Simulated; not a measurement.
## Simulated STM of Nb(110)-(2x1)-Gd surface alloy

Aim: Tersoff-Hamann images and vacuum spectra of Nb(110)-(2x1)-Gd surface alloy.

Main program and level: unnamed code; plane-wave DFT, PBE-D3(BJ), built-in PAW, in the first sound run; inputs show where later runs differ.

## Step 1: Set-up

The cell holds 8 atoms: 7 Nb and 1 Gd. Cell: a = 5.716 Å, b = 2.858 Å, c = 24.812 Å, α = 90.0°, β = 90.0°, γ = 70.5°. Vacuum lies along c.

## Step 2: Relaxing the slab

The structure is relaxed first, because levels and dipoles at a surface follow the positions of the outer atoms.

The input, input.yaml:

```yaml
crystal:
  lattice:
    - [5.715767665, 0.0, 0.0]
    - [0.9526279442, 2.6944387171, 0.0]
    - [0.0, 0.0, 24.8123571337]
  atoms:
    - { symbol: Nb, position: [0.0, 0.0, 0.342571242] }
    - { symbol: Nb, position: [0.5, 0.0, 0.342571242] }
    - { symbol: Nb, position: [0.25, 0.5, 0.4366152043] }
    - { symbol: Nb, position: [0.75, 0.5, 0.4366152043] }
    - { symbol: Nb, position: [0.0, 0.0, 0.5306591665] }
    - { symbol: Nb, position: [0.5, 0.0, 0.5306591665] }
    - { symbol: Nb, position: [0.25, 0.5, 0.6247031288] }
    - { symbol: Gd, position: [0.75, 0.5, 0.657428758], spin: 7.0 }
magnetization:
  spin_polarized: true
kpoints:
  mp_grid: { grid: [5, 10, 1] }
hamiltonian:
  xc: pbe
  dispersion: d3bj
scf:
  occupations: { method: fermi_dirac, width: 0.1 }
  convergence: { dr2_threshold: 1.0e-08 }
efield:
  axis: 3
  dipole_correction: true
  ramp_position: 0.97
  ramp_width: 0.06
relax:
  f_tol: 0.015
  max_steps: 90
  constraints: [{ sites: [0, 1, 2, 3] }]
output:
  write_potential: true
  write_density: true
  volumetric_format: npy
```

Launch:

```bash
> dft run input.yaml --threads 4 --pin off --max-ram 6144MiB --backend cpu --events-out ev --progress --plain --runs-dir out
```

Numbers of over 12 decimals in the logs are rounded to 6 here.

The log of the run:

```text
Engine: dft, x86_64-unknown-linux-gnu
Pseudopotentials: kind: paw
Pseudopotential: Nb, paw, valence charge 13, recommended cutoff 420 eV (normal), Nb.paw
Pseudopotential: Gd, paw, valence charge 18, recommended cutoff 420 eV (normal), Gd.paw
Functional definition: PBE
  parameter kappa = 0.804
  parameter beta = 0.066725
  exchange = pbe_x(kappa = kappa, mu = beta*pi^2/3)
  correlation = pbe_c(beta = beta)
Crystal: 8 atoms, lattice volume = 382.130 Å³
Basis set: ecut = 420 eV, 7463 PW (Γ), exchange–correlation on 80×40×360 points (8 copies of the dense FFT grid, shifted against one another)
Bands: 70, of which v1, the nominal top of the filled ones, is band 55 counted from 1 (54 counted from 0)
Symmetry: 2 space group operations
k-points: 26 of 50
Non-local potential: Nb, projectors of the file, l = 0: 3, l = 1: 2, l = 2: 2, l = 3: 1
Non-local potential: Gd, projectors of the file, l = 0: 3, l = 1: 2, l = 2: 2, l = 3: 3
PAW form: soft (Blöchl's): semilocal exchange-correlation on the pseudo side does not see the compensation charge
PAW one-centre angular grid: Nb, 590 points (default); XC on 64 Gauss nodes
PAW one-centre angular grid: Gd, 590 points (default); XC on 64 Gauss nodes
Initial density: superposition of atomic densities (neutral atoms: chi_scale 0, normalization atom)
Starting moments: Σ|m| = 7 μB on 1 of 8 sites
Initial wavefunctions: pseudopotential atomic-orbital guess
Functional: x = pbe(κ = 0.804, μ = 0.219515), c = pbe(β = 0.066725)
SCF iter   1: F=—  HF=-41204.952370 eV  |F-HF|=—  |Δ(HF+E_count)|=         —  Δρ=2.75e-2 (↑2.67e-2 ↓2.75e-2)  dr2=8.70e1  dr2_m=7.02e-2  M=7.110 μB ∫|m|=7.199 μB  β_m=1.00  ethr=3.10e-3  p=0.000 e·Å  D=7.97e-8 V/Å  ΔV_dip=-0.00 eV  dr2_dipole=1.19e1  V_vac-E_F(+/−)=6.80/6.80 eV  ⟨swp⟩=9.2  Hψ=18260  notcnv=0
Mixer restart at iter 1: flushing history
efield: sawtooth ramp at fractional position 0.9700 (set: `efield.ramp_position`, or a place that a band, a saddle search or an elastic batch's reference lends), width 0.0600; the density the first Hamiltonian is built on has a dipole p = 0.000 e·Å; the dipole correction subtracts the counter field D = 7.97e-8 V/Å, which shifts the + side's vacuum level by -0.00 eV against the − side's; the planar-averaged density in the ramp window peaks in size at 3.9e-7 e/Å³
preconditioner: auto → LDOS  [metal: Δε(μ)=0.003 eV  Ē_g=3.844 eV  σ=0.100 eV  W_gap=0.01  n_scr=46 (ndim 8)  ℏωp=12.7 eV  f_vac=0.514  D(μ)=9.05/eV (n_scr^D=42)]
spin=Collinear: LDOS preconditioning applied to the charge; magnetization (m = ρ↑ − ρ↓) channel mixes plain (no charge-response kernel on spin).
SCF iter   2: F=—  HF=-41200.343458 eV  |F-HF|=—  |Δ(HF+E_count)|=    4.61e0  Δρ=1.69e-2 (↑1.68e-2 ↓1.69e-2)  dr2=2.55e1  dr2_m=8.11e-3  M=7.208 μB ∫|m|=7.344 μB  β_m=0.50  ethr=3.10e-3  p=0.006 e·Å  D=3.07e-3 V/Å  ΔV_dip=-0.08 eV  dr2_dipole=2.61e0  V_vac-E_F(+/−)=5.50/5.58 eV  ⟨swp⟩=4.2  Hψ=7743  notcnv=0  defer=1
density mixer auto → msr1: a metal under ldos (density of states about μ 2.52 of a free-electron gas's, 46 screened modes)
SCF iter   3: F=—  HF=-41198.401637 eV  |F-HF|=—  |Δ(HF+E_count)|=    1.94e0  Δρ=5.82e-3 (↑5.82e-3 ↓5.62e-3)  dr2=1.16e0  dr2_m=7.97e-3  M=7.333 μB ∫|m|=7.515 μB  β_m=0.63  ethr=3.10e-3  p=0.058 e·Å  D=2.75e-2 V/Å  ΔV_dip=-0.68 eV  dr2_dipole=1.70e-1  V_vac-E_F(+/−)=3.42/4.10 eV  ⟨swp⟩=5.5  Hψ=9243  notcnv=0  defer=4
SCF iter   4: F=—  HF=-41198.467473 eV  |F-HF|=—  |Δ(HF+E_count)|=   6.58e-2  Δρ=2.90e-3 (↑2.90e-3 ↓2.35e-3)  dr2=9.22e-2  dr2_m=3.17e-3  M=7.375 μB ∫|m|=7.554 μB  β_m=0.63  ethr=1.06e-3  p=0.105 e·Å  D=4.97e-2 V/Å  ΔV_dip=-1.23 eV  dr2_dipole=4.93e-3  V_vac-E_F(+/−)=3.39/4.62 eV  ⟨swp⟩=3.1  Hψ=6360  notcnv=0  defer=2
SCF iter   5: F=—  HF=-41198.470304 eV  |F-HF|=—  |Δ(HF+E_count)|=   2.83e-3  Δρ=1.31e-3 (↑8.46e-4 ↓1.31e-3)  dr2=2.04e-2  dr2_m=1.99e-3  M=7.430 μB ∫|m|=7.613 μB  β_m=0.65  ethr=8.46e-5  p=0.120 e·Å  D=5.67e-2 V/Å  ΔV_dip=-1.41 eV  dr2_dipole=8.19e-3  V_vac-E_F(+/−)=3.24/4.65 eV  ⟨swp⟩=2.1  Hψ=6952  notcnv=0  defer=2
SCF iter   6: F=—  HF=-41198.475661 eV  |F-HF|=—  |Δ(HF+E_count)|=   5.36e-3  Δρ=7.78e-4 (↑7.78e-4 ↓3.51e-4)  dr2=9.33e-3  dr2_m=6.94e-4  M=7.449 μB ∫|m|=7.638 μB  β_m=0.65  ethr=1.87e-5  p=0.116 e·Å  D=5.48e-2 V/Å  ΔV_dip=-1.36 eV  dr2_dipole=2.69e-3  V_vac-E_F(+/−)=3.21/4.58 eV  ⟨swp⟩=2.3  Hψ=6894  notcnv=0  defer=2
SCF iter   7: F=—  HF=-41198.476141 eV  |F-HF|=—  |Δ(HF+E_count)|=   4.80e-4  Δρ=2.22e-4 (↑2.22e-4 ↓1.84e-4)  dr2=5.33e-3  dr2_m=4.41e-5  M=7.473 μB ∫|m|=7.666 μB  β_m=0.73  ethr=8.56e-6  p=0.111 e·Å  D=5.27e-2 V/Å  ΔV_dip=-1.31 eV  dr2_dipole=2.97e-5  V_vac-E_F(+/−)=3.23/4.53 eV  ⟨swp⟩=1.8  Hψ=4224  notcnv=0  defer=2
SCF iter   8: F=—  HF=-41198.476048 eV  |F-HF|=—  |Δ(HF+E_count)|=   9.30e-5  Δρ=9.74e-5 (↑9.74e-5 ↓8.10e-5)  dr2=2.63e-4  dr2_m=3.85e-6  M=7.481 μB ∫|m|=7.677 μB  β_m=0.66  ethr=4.89e-6  p=0.110 e·Å  D=5.19e-2 V/Å  ΔV_dip=-1.29 eV  dr2_dipole=1.17e-4  V_vac-E_F(+/−)=3.26/4.55 eV  ⟨swp⟩=1.7  Hψ=3935  notcnv=0  defer=2
SCF iter   9: F=—  HF=-41198.476039 eV  |F-HF|=—  |Δ(HF+E_count)|=   9.27e-6  Δρ=3.91e-5 (↑3.38e-5 ↓3.91e-5)  dr2=5.24e-5  dr2_m=1.17e-6  M=7.482 μB ∫|m|=7.678 μB  β_m=0.82  ethr=2.41e-7  p=0.110 e·Å  D=5.21e-2 V/Å  ΔV_dip=-1.29 eV  dr2_dipole=1.20e-5  V_vac-E_F(+/−)=3.26/4.55 eV  ⟨swp⟩=2.2  Hψ=5267  notcnv=0  defer=2
SCF iter  10: F=—  HF=-41198.476055 eV  |F-HF|=—  |Δ(HF+E_count)|=   1.61e-5  Δρ=1.15e-5 (↑9.88e-6 ↓1.15e-5)  dr2=1.16e-6  dr2_m=2.97e-7  M=7.482 μB ∫|m|=7.679 μB  β_m=0.83  ethr=4.81e-8  p=0.110 e·Å  D=5.22e-2 V/Å  ΔV_dip=-1.30 eV  dr2_dipole=9.51e-8  V_vac-E_F(+/−)=3.26/4.55 eV  ⟨swp⟩=2.0  Hψ=5291  notcnv=0  defer=2
SCF iter  11: F=—  HF=-41198.476056 eV  |F-HF|=—  |Δ(HF+E_count)|=   1.14e-6  Δρ=5.61e-6 (↑5.61e-6 ↓5.33e-6)  dr2=2.25e-7  dr2_m=8.48e-8  M=7.483 μB ∫|m|=7.680 μB  β_m=0.90  ethr=1.06e-9  p=0.110 e·Å  D=5.22e-2 V/Å  ΔV_dip=-1.30 eV  dr2_dipole=3.44e-8  V_vac-E_F(+/−)=3.26/4.55 eV  ⟨swp⟩=3.3  Hψ=7401  notcnv=0  defer=2
SCF iter  12: F=—  HF=-41198.476056 eV  |F-HF|=—  |Δ(HF+E_count)|=   3.80e-7  Δρ=2.91e-6 (↑2.91e-6 ↓2.86e-6)  dr2=9.22e-8  dr2_m=2.11e-8  M=7.483 μB ∫|m|=7.681 μB  β_m=0.87  ethr=2.06e-10  p=0.110 e·Å  D=5.22e-2 V/Å  ΔV_dip=-1.29 eV  dr2_dipole=9.91e-9  V_vac-E_F(+/−)=3.26/4.55 eV  ⟨swp⟩=2.8  Hψ=6934  notcnv=0  defer=2
[...]
preconditioner: auto → LDOS  [metal: Δε(μ)=0.001 eV  Ē_g=3.568 eV  σ=0.100 eV  W_gap=0.00  n_scr=46 (ndim 8)  ℏωp=12.8 eV  f_vac=0.542  D(μ)=11.16/eV (n_scr^D=58)]
spin=Collinear: LDOS preconditioning applied to the charge; magnetization (m = ρ↑ − ρ↓) channel mixes plain (no charge-response kernel on spin).
SCF iter   2: F=—  HF=-41198.717424 eV  |F-HF|=—  |Δ(HF+E_count)|=   1.43e-3  Δρ=5.39e-4 (↑5.39e-4 ↓5.37e-4)  dr2=4.41e-2  dr2_m=3.30e-6  M=7.459 μB ∫|m|=7.690 μB  β_m=0.56  ethr=7.94e-5  p=0.104 e·Å  D=4.91e-2 V/Å  ΔV_dip=-1.22 eV  dr2_dipole=9.74e-3  V_vac-E_F(+/−)=3.32/4.54 eV  ⟨swp⟩=1.0  Hψ=4212  notcnv=0  defer=3
density mixer auto → msr1: a metal under ldos (density of states about μ 2.43 of a free-electron gas's, 46 screened modes)
SCF iter   3: F=—  HF=-41198.716135 eV  |F-HF|=—  |Δ(HF+E_count)|=   1.29e-3  Δρ=1.32e-4 (↑1.32e-4 ↓1.31e-4)  dr2=2.70e-4  dr2_m=3.92e-5  M=7.453 μB ∫|m|=7.687 μB  β_m=0.56  ethr=4.05e-5  p=0.102 e·Å  D=4.85e-2 V/Å  ΔV_dip=-1.20 eV  dr2_dipole=6.97e-6  V_vac-E_F(+/−)=3.34/4.54 eV  ⟨swp⟩=1.2  Hψ=3655  notcnv=0  defer=3
SCF iter   4: F=—  HF=-41198.716080 eV  |F-HF|=—  |Δ(HF+E_count)|=   5.55e-5  Δρ=8.40e-5 (↑8.40e-5 ↓6.17e-5)  dr2=5.97e-5  dr2_m=1.31e-5  M=7.452 μB ∫|m|=7.685 μB  β_m=0.66  ethr=2.48e-7  p=0.102 e·Å  D=4.84e-2 V/Å  ΔV_dip=-1.20 eV  dr2_dipole=1.76e-5  V_vac-E_F(+/−)=3.34/4.54 eV  ⟨swp⟩=2.2  Hψ=5774  notcnv=0  defer=3
SCF iter   5: F=—  HF=-41198.716112 eV  |F-HF|=—  |Δ(HF+E_count)|=   3.20e-5  Δρ=3.60e-5 (↑3.60e-5 ↓2.68e-5)  dr2=1.94e-5  dr2_m=1.57e-6  M=7.451 μB ∫|m|=7.684 μB  β_m=0.60  ethr=5.48e-8  p=0.102 e·Å  D=4.84e-2 V/Å  ΔV_dip=-1.20 eV  dr2_dipole=3.32e-6  V_vac-E_F(+/−)=3.34/4.54 eV  ⟨swp⟩=2.0  Hψ=6013  notcnv=0  defer=3
SCF iter   6: F=—  HF=-41198.716115 eV  |F-HF|=—  |Δ(HF+E_count)|=   3.15e-6  Δρ=1.46e-5 (↑1.10e-5 ↓1.46e-5)  dr2=2.62e-6  dr2_m=3.82e-7  M=7.451 μB ∫|m|=7.682 μB  β_m=0.63  ethr=1.78e-8  p=0.102 e·Å  D=4.84e-2 V/Å  ΔV_dip=-1.20 eV  dr2_dipole=1.92e-7  V_vac-E_F(+/−)=3.34/4.54 eV  ⟨swp⟩=2.2  Hψ=5869  notcnv=0  defer=3
SCF iter   7: F=—  HF=-41198.716116 eV  |F-HF|=—  |Δ(HF+E_count)|=   1.05e-6  Δρ=8.29e-6 (↑8.29e-6 ↓5.86e-6)  dr2=2.39e-7  dr2_m=1.58e-7  M=7.450 μB ∫|m|=7.681 μB  β_m=0.77  ethr=2.40e-9  p=0.102 e·Å  D=4.84e-2 V/Å  ΔV_dip=-1.20 eV  dr2_dipole=3.73e-8  V_vac-E_F(+/−)=3.34/4.54 eV  ⟨swp⟩=2.5  Hψ=6018  notcnv=0  defer=3
SCF iter   8: F=—  HF=-41198.716117 eV  |F-HF|=—  |Δ(HF+E_count)|=   3.51e-7  Δρ=2.70e-6 (↑2.70e-6 ↓1.86e-6)  dr2=6.29e-7  dr2_m=3.30e-9  M=7.450 μB ∫|m|=7.680 μB  β_m=0.70  ethr=2.19e-10  p=0.102 e·Å  D=4.84e-2 V/Å  ΔV_dip=-1.20 eV  dr2_dipole=1.82e-7  V_vac-E_F(+/−)=3.34/4.54 eV  ⟨swp⟩=3.0  Hψ=7411  notcnv=0  defer=3
SCF iter   9: F=—  HF=-41198.716117 eV  |F-HF|=—  |Δ(HF+E_count)|=   2.18e-8  Δρ=8.76e-7 (↑8.76e-7 ↓5.73e-7)  dr2=4.32e-8  dr2_m=8.01e-10  M=7.450 μB ∫|m|=7.680 μB  β_m=0.73  ethr=2.19e-10  p=0.102 e·Å  D=4.84e-2 V/Å  ΔV_dip=-1.20 eV  dr2_dipole=2.02e-8  V_vac-E_F(+/−)=3.34/4.54 eV  ⟨swp⟩=2.3  Hψ=5203  notcnv=0  defer=3
SCF iter  10: F=-41198.716117 eV  HF=-41198.716117 eV  |F-HF|=1.01e-9  |Δ(HF+E_count)|=   1.12e-8  Δρ=2.81e-7 (↑2.80e-7 ↓2.81e-7)  dr2=8.11e-10  dr2_m=1.75e-10  M=7.450 μB ∫|m|=7.680 μB  ethr=9.17e-12  p=0.102 e·Å  D=4.84e-2 V/Å  ΔV_dip=-1.20 eV  dr2_dipole=8.98e-11  V_vac-E_F(+/−)=3.34/4.54 eV  ⟨swp⟩=9.0  Hψ=25258  notcnv=0
SCF 4 converged in 10 iterations: F = -41198.716117 eV  dr2 = 8.11e-10
relax step   4: F+E_penalty+E_count = -41198.71611658 eV  Δ(F+E_penalty+E_count) = -4.753e-3 eV  max|allowed force component| = 1.156e-2 eV/Å  Δτ_max = 0.0250 Å  (10 SCF iters, accepted)
NSCF: frozen V_eff on 26 k-points
the band table was solved once a step of the walk had ended and its energy, with any forces and stress, was formed, with the checks that follow a solve (16374 applications of the Hamiltonian). They found nothing against the state; the energy, forces and stress were not computed again (output.eigenvalues in the input reference)
WARN: The output density's exchange-correlation potential varies sharply where the density is thin. Do not read a vacuum level from v_tot or v_xc, or from such a field of the output density. On a cell that repeats whose density bears no net charge and no dipole along the vacuum's axis use v_es (v_loc + v_h of the components); under efield.dipole_correction with no amplitude use v_es + v_field, which holds any externa [...]
SCF converged after 10 iterations
Magnetization: 7.4498 μB (58.2249 up, 50.7751 down)
Absolute magnetization: 7.6859 μB (∫|ρ↑−ρ↓|, with the PAW one-centre terms)
Spin contamination: 0.5231 ħ² per cell (⟨S²⟩ above its minimum at these occupations)
Per-site moments (μB) at R_I (Å): [(0.00271628, 1.178877), (0.00271628, 1.178877), (0.0044136, 1.163674), (-0.000194425, 1.170376), (-0.00488979, 1.104867), (-0.00488979, 1.104867), (-0.045281, 1.104867), (7.113016, 1.178877)]
Free energy (F): -41198.716117 eV
Harris-Foulkes:  -41198.716117 eV  (|F-HF|=1.01e-9)
Internal energy: -41198.352693 eV  (E = F + TS)
E sigma→0 (E₀):  -41198.534405 eV
Entropy (-TS):   -0.363424 eV (-45.428 meV/atom)
Fermi energy:    4.725122 eV
Dipole field:    D = 0.048422 V/Å  (p = 0.102256 e·Å, saw-weighted, corrected)
Work function:   Φ+ = 3.3394 eV   Φ− = 4.5409 eV
Levels:          The Fermi level and band energies are counted from a zero that moves with the ramp; work functions are not
--- Per-component energies (eV) ---
  E_band       = -1830.617473
  E_kinetic    = 3169.844942
  E_local      = -116987.078234  (includes V_loc(G=0)·N_el)
  E_nonlocal   = 1133.617065
  E_hartree    = 56726.406501
  E_xc         = -1460.627215
  E_vxc        = -1741.765205  (∫ρ·V_xc dr)
  E_paw        = -27964.563836  (= ΣΔE_a)
  E_vpaw       = -859.180683  (= ΣTr[D̂ρ^β])
  E_aug_tail   = 0.000047  (compensation charges beyond the density's cutoff)
  E_efield     = 0.002476  (sawtooth field / dipole correction)
  E_vefield    = 1.132862  (∫n·V_field dr)
  E_ewald      = 44188.418121
  E_disp       = -4.372559  (pairwise vdW)
  E_smearing   = -0.363424  (= −TS)
  E_closure    = 0.000000  (closes the sum)
  Σ components = -41198.716117   (vs F -41198.716117, Δ=0.00e0)
--- Forces (eV/Å), atoms counted from 1 ---
  atom   1  Nb    -0.02999259    -0.07917820     0.46572846
  atom   2  Nb     0.02999259     0.07917820     0.46572846
  atom   3  Nb     0.00000000     0.00000000    -0.61514359
  atom   4  Nb     0.00000000    -0.00000000    -0.33853493
  atom   5  Nb    -0.00145455    -0.00488893     0.00924502
  atom   6  Nb     0.00145455     0.00488893     0.00924502
  atom   7  Nb    -0.00000000     0.00000000     0.01156285
  atom   8  Gd     0.00000000     0.00000000    -0.00783538
  max |Σ_I F_I| component: 4.08e-6 eV/Å
--- Band table (eV; the first three rows and the last of 52) ---
  k-point 0 ↑: bands = [... 51 lower, 3.6243, 3.6476, 4.1292, 4.2778, 4.4337, 4.7365, 4.9586, 5.0437, ... 11 higher]
  k-point 1 ↑: bands = [... 51 lower, 3.7240, 3.7640, 3.9926, 4.3022, 4.3863, 4.5778, 4.6806, 4.9060, ... 11 higher]
  k-point 2 ↑: bands = [... 51 lower, 3.7679, 3.9706, 4.0417, 4.1550, 4.2001, 4.3580, 4.3978, 4.6079, ... 11 higher]
  k-point 25 ↓: bands = [... 51 lower, 4.4280, 4.4841, 4.7520, 4.9459, 5.4276, 5.4482, 5.5955, 5.6637, ... 11 higher]
--- Relaxed structure (4 steps of the walk, 4 accepted, 0 SCFs on fresh bases) ---
  F+E_penalty+E_count = -41198.71611658 eV   max|allowed force component| = 1.156e-2 eV/Å
  atoms:
    - { symbol: Nb, position: [0.0, 0.0, 0.342571242] }
    - { symbol: Nb, position: [0.5, 0.0, 0.342571242] }
    - { symbol: Nb, position: [0.25, 0.5, 0.4366152043] }
    - { symbol: Nb, position: [0.750000, 0.5, 0.4366152043] }
    - { symbol: Nb, position: [0.00213258, -0.00417703, 0.529236] }
    - { symbol: Nb, position: [0.497867, 0.00417703, 0.529236] }
    - { symbol: Nb, position: [0.25, 0.5, 0.614706] }
    - { symbol: Gd, position: [0.750000, 0.5, 0.641724] }
```

It took 2.1 min on 4 threads of Intel Xeon Platinum 8488C (Sapphire Rapids), shared host; peak memory 1.6 GiB.

Step by step:

```tsv
step	energy less that of the first step (eV)	largest force component (eV/Å)
1	0.0000	0.8391
2	-0.1787	0.3024
3	-0.2353	0.1319
4	-0.2401	0.0116
```

Forces are held to the 2 operations that the run works with; a distortion that breaks them can't arise in this run.

The atoms that moved most (Å):

```tsv
atom	dx	dy	dz	length
Gd8	0.000	0.000	-0.390	0.390
Nb7	0.000	0.000	-0.248	0.248
Nb5	0.008	-0.011	-0.035	0.038
Nb6	-0.008	0.011	-0.035	0.038
```

Numbers from this step:

- energy at zero smearing: -41198.5344 eV
- total moment: 7.450 μB
- site moments: 0.002716, 0.002716, 0.004414, -1.94e-4, -0.004890, -0.004890, -0.04528, 7.113 μB
- work function, upper face: 3.339 eV
- work function, lower face: 4.541 eV
- dipole along the normal: 0.1023 e·Å
- step between the vacuum levels: -1.201 eV

Site moment by atom:

```tsv
atom	site moment (μB)
Nb1	0.00
Nb2	0.00
Nb3	0.00
Nb4	0.00
Nb5	0.00
Nb6	0.00
Nb7	-0.05
Gd8	7.11
```

The relaxation took 4 steps and lowered the energy by 0.24 eV; the largest force on the free atoms ends at 0.012 eV/Å.

The work function of the upper face is 3.34 eV.

[end of part 1 of 4]

[Logs are printed without paths, hosts, clocks, repeated set-up lines and the standing remarks that a program may print on its own settings, such as how far it seeks lower states.]

[Hosts, paths, dates, database ids (printed as entryN), source tags and the programs' standing remarks are cut or masked in the printed files.]
